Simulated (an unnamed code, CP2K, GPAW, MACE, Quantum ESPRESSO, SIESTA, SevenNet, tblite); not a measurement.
# Coherent Mg-rich inclusion in Li2O (96 atoms) in CP2K, part 2 of 2

Wanted: CP2K inputs and outputs for coherent Mg-rich inclusion in Li2O (96 atoms), checked against a plane-wave reference.

Program: CP2K 2026.2; the method stands at each step. Banners, paths, timers and routine set-up lines are dropped from the logs unmarked, and long logs keep their key lines alone; longer cuts are marked.

So far. Step 2 (PBE, DZVP-UZH, 1200/60 Ry, diagonalisation): Forces lie 20 % from the reference's.

## 3. PBE, SZV-MOLOPT-SR, 1200/60 Ry, diagonalisation

Method: Kohn-Sham DFT, PBE, GTH-PBE pseudopotentials, Gaussian and plane waves, SZV-MOLOPT-SR-GTH, diagonalisation.

File input.inp:

```
&GLOBAL
  PROJECT cell
  RUN_TYPE ENERGY_FORCE
  PRINT_LEVEL LOW
&END GLOBAL
&FORCE_EVAL
  METHOD QS
  STRESS_TENSOR ANALYTICAL
  &DFT
    BASIS_SET_FILE_NAME BASIS_MOLOPT
    POTENTIAL_FILE_NAME GTH_POTENTIALS
    &MGRID
      CUTOFF 1200
      REL_CUTOFF 60
      NGRIDS 5
    &END MGRID
    &QS
      EPS_DEFAULT 1.0E-12
    &END QS
    &SCF
      SCF_GUESS ATOMIC
      EPS_SCF 5.0E-06
      MAX_SCF 200
      ADDED_MOS 46
      &DIAGONALIZATION
        ALGORITHM STANDARD
      &END DIAGONALIZATION
      &SMEAR ON
        METHOD FERMI_DIRAC
        ELECTRONIC_TEMPERATURE [K] 580
      &END SMEAR
      &MIXING
        METHOD BROYDEN_MIXING
        ALPHA 0.15
        NBROYDEN 12
      &END MIXING
      &PRINT
        &RESTART OFF
        &END RESTART
      &END PRINT
    &END SCF
    &XC
      &XC_FUNCTIONAL PBE
      &END XC_FUNCTIONAL
    &END XC
    &PRINT
      &MULLIKEN ON
      &END MULLIKEN
      &HIRSHFELD ON
        SHAPE_FUNCTION DENSITY
      &END HIRSHFELD
      &MO ON
        EIGENVALUES T
        OCCUPATION_NUMBERS T
        MO_INDEX_RANGE 209 232
        &EACH
          QS_SCF 0
        &END EACH
        ADD_LAST NUMERIC
      &END MO
    &END PRINT
  &END DFT
  &SUBSYS
    &CELL
      A 9.22000 0.00000 0.00000
      B 0.00000 9.22000 0.00000
      C 0.00000 0.00000 9.22000
    &END CELL
    &COORD
[... 96 atom lines left out: the same atoms as in the first run ...]
    &END COORD
    &KIND O
      BASIS_SET SZV-MOLOPT-SR-GTH-q6
      POTENTIAL GTH-PBE-q6
    &END KIND
    &KIND Li
      BASIS_SET SZV-MOLOPT-SR-GTH-q3
      POTENTIAL GTH-PBE-q3
    &END KIND
    &KIND Mg
      BASIS_SET SZV-MOLOPT-SR-GTH-q10
      POTENTIAL GTH-PBE-q10
    &END KIND
  &END SUBSYS
  &PRINT
    &FORCES ON
    &END FORCES
    &STRESS_TENSOR ON
    &END STRESS_TENSOR
  &END PRINT
&END FORCE_EVAL
```

The run is started by

```console
OMP_NUM_THREADS=2 cp2k.psmp -i input.inp > output.txt
```

Numbers of over 12 decimals in the logs are rounded to 6 here.

The program printed:

```text
CP2K| version string:                                       CP2K version 2026.2
 CP2K| Input file name                                                 input.inp
 GLOBAL| Basis set file name                                        BASIS_MOLOPT
 GLOBAL| Potential file name                                      GTH_POTENTIALS
 GLOBAL| Run type                                                   ENERGY_FORCE
 GLOBAL| Total number of message passing processes                             1
 GLOBAL| Number of threads for this process                                    2
 TOTAL NUMBERS AND MAXIMUM NUMBERS
  Total number of            - Atomic kinds:                                   3
                             - Atoms:                                         96
[... lines left out ...]
                        Smear method:                                FERMI_DIRAC
[... lines left out ...]
 Number of electrons:                                                        440
[... lines left out ...]
  Step     Update method    Convergence         Total energy    Change
[... lines left out ...]
  *** SCF run converged in    20 steps ***
[... lines left out ...]
  Fermi energy:                                                 0.409331
  Total energy:                                             -1434.208937
  Total energy (extrapolated to T->0):                      -1434.205892
[... lines left out ...]
 MO| E(Fermi):            0.409331 a.u.         11.138465 eV
[... lines left out ...]
 !-----------------------------------------------------------------------------!
 !-----------------------------------------------------------------------------!
                           Hirshfeld Charges
  #Atom  Element  Kind  Ref Charge     Population                    Net charge
      1       O      1       6.000          6.531                        -0.531
      2       Li     2       3.000          2.755                         0.245
      3       Mg     3      10.000          9.458                         0.542
[...]
95       Li     2       3.000          2.758                         0.242
     96       Li     2       3.000          2.767                         0.233
  Total Charge                                                           -0.000
 !-----------------------------------------------------------------------------!
 ENERGY| Total FORCE_EVAL ( QS ) energy [hartree]          -1434.208941
 FORCES| Atomic forces [hartree/bohr]
 FORCES|   Atom     x               y               z               |f|
 FORCES|      1 -2.70685334E-03 -8.47303648E-03 -5.53172418E-03   1.04747016E-02
 FORCES|      2 -1.91587729E-04 -4.31121338E-03  1.09239899E-03   4.45158424E-03
 FORCES|      3 -7.02535379E-02 -4.52094418E-02 -6.38246831E-02   1.05133455E-01
[...]
FORCES|     95  6.05564286E-03 -2.43632702E-03  5.77064934E-03   8.71245623E-03
 FORCES|     96  9.10351253E-03  6.18058254E-03  2.33039202E-02   2.57710348E-02
 FORCES| Sum    -2.84786998E-02  1.02568571E-02 -8.27288445E-03
 FORCES| Total atomic force                                       3.13796125E-02
 STRESS| Analytical stress tensor [bar]
 STRESS|                        x                   y                   z
 STRESS|      x        3.90924739687E+05  -1.65814652132E+03  -2.08088329547E+03
 STRESS|      y       -1.65814652132E+03   3.89522914742E+05   5.77169727383E+02
 STRESS|      z       -2.08088329547E+03   5.77169727383E+02   3.85147122300E+05
 STRESS| 1/3 Trace                                             3.88531592243E+05
```

Compared with the plane-wave run:

| Property | Result |
| --- | --- |
| r.m.s. force component | 1.08 eV/Å |
| r.m.s. difference of force components | 418.6 meV/Å |
| longest difference of force vectors | 2195 meV/Å |
| force difference over r.m.s. force | 56.77 % |
| slope of forces against the reference's | 1.413 |
| correlation of force components | 0.964 |
| pressure | 38.85 GPa |
| pressure difference | 26.13 GPa |

This is a coarse setting, run to see what it loses.

Against the first run (20 %), the force difference from the reference is 57 %, with 280 basis functions against 824; this set comes with other potentials too, so the change isn't the basis's alone.

The difference per atom is largest on Mg (1.6 eV/Å on average, against 0.57 on Li). The forces add up to 1.6 eV/Å instead of zero, usually a sign of too coarse a grid.

## 4. All runs compared

Differences are against the plane-wave reference, forces as r.m.s. over components; share is that over the reference's r.m.s. force, slope the least-squares factor from reference forces to these. Total energies of different programs have different zeros and aren't compared.

| run | Δ force, r.m.s. (meV/Å) | share (%) | slope | Δ pressure (GPa) |
| --- | --- | --- | --- | --- |
| reference | - | - | - | - |
| CP2K PBE, DZVP-UZH, 1200/60 Ry, diagonalisation | 146 | 19.8 | 1.093 | 3.20 |
| CP2K PBE, SZV-MOLOPT-SR, 1200/60 Ry, diagonalisation (coarse) | 419 | 56.8 | 1.413 | 26.1 |

Rows marked coarse were listed beforehand as settings not expected to be converged; some can still land near the reference.

## 5. What came out

```json
{
 "nearest in forces": "CP2K PBE, DZVP-UZH, 1200/60 Ry, diagonalisation, 20 %"
}
```

The PBE run in local orbitals, coarse settings apart, differs by 20 % (CP2K PBE, DZVP-UZH, 1200/60 Ry, diagonalisation); basis, grid and potentials can all enter. Runs with settings chosen to be coarse differ by 57 % (CP2K PBE, SZV-MOLOPT-SR, 1200/60 Ry, diagonalisation), their programs' other errors included. CP2K PBE, SZV-MOLOPT-SR, 1200/60 Ry, diagonalisation stiffens the forces by a factor of 1.41 while following their directions (correlation 0.964); the slopes of the 2 CP2K runs lie between 1.09 and 1.41; the difference isn't even, but is largest on one element. In pressure, CP2K PBE, SZV-MOLOPT-SR, 1200/60 Ry, diagonalisation misses by +26.1 GPa, at the same functional. The reference's pressure of 13 GPa says that the cell would expand at this level of theory. The electronic-structure runs sample only Γ, in a cell whose shortest periodic width is 9 Å.

[Also dropped from logs without a mark: logging warnings of Python, and SIESTA's first energy breakdown and zero terms.]

[Logs are printed without paths, hosts, clocks, repeated set-up lines and the standing remarks that a program may print on its own settings, such as how far it seeks lower states.]

[Hosts, paths, dates, database ids (printed as entryN), source tags and the programs' standing remarks are cut or masked in the printed files.]

[This study's Quantum ESPRESSO runs used version 7.5.]
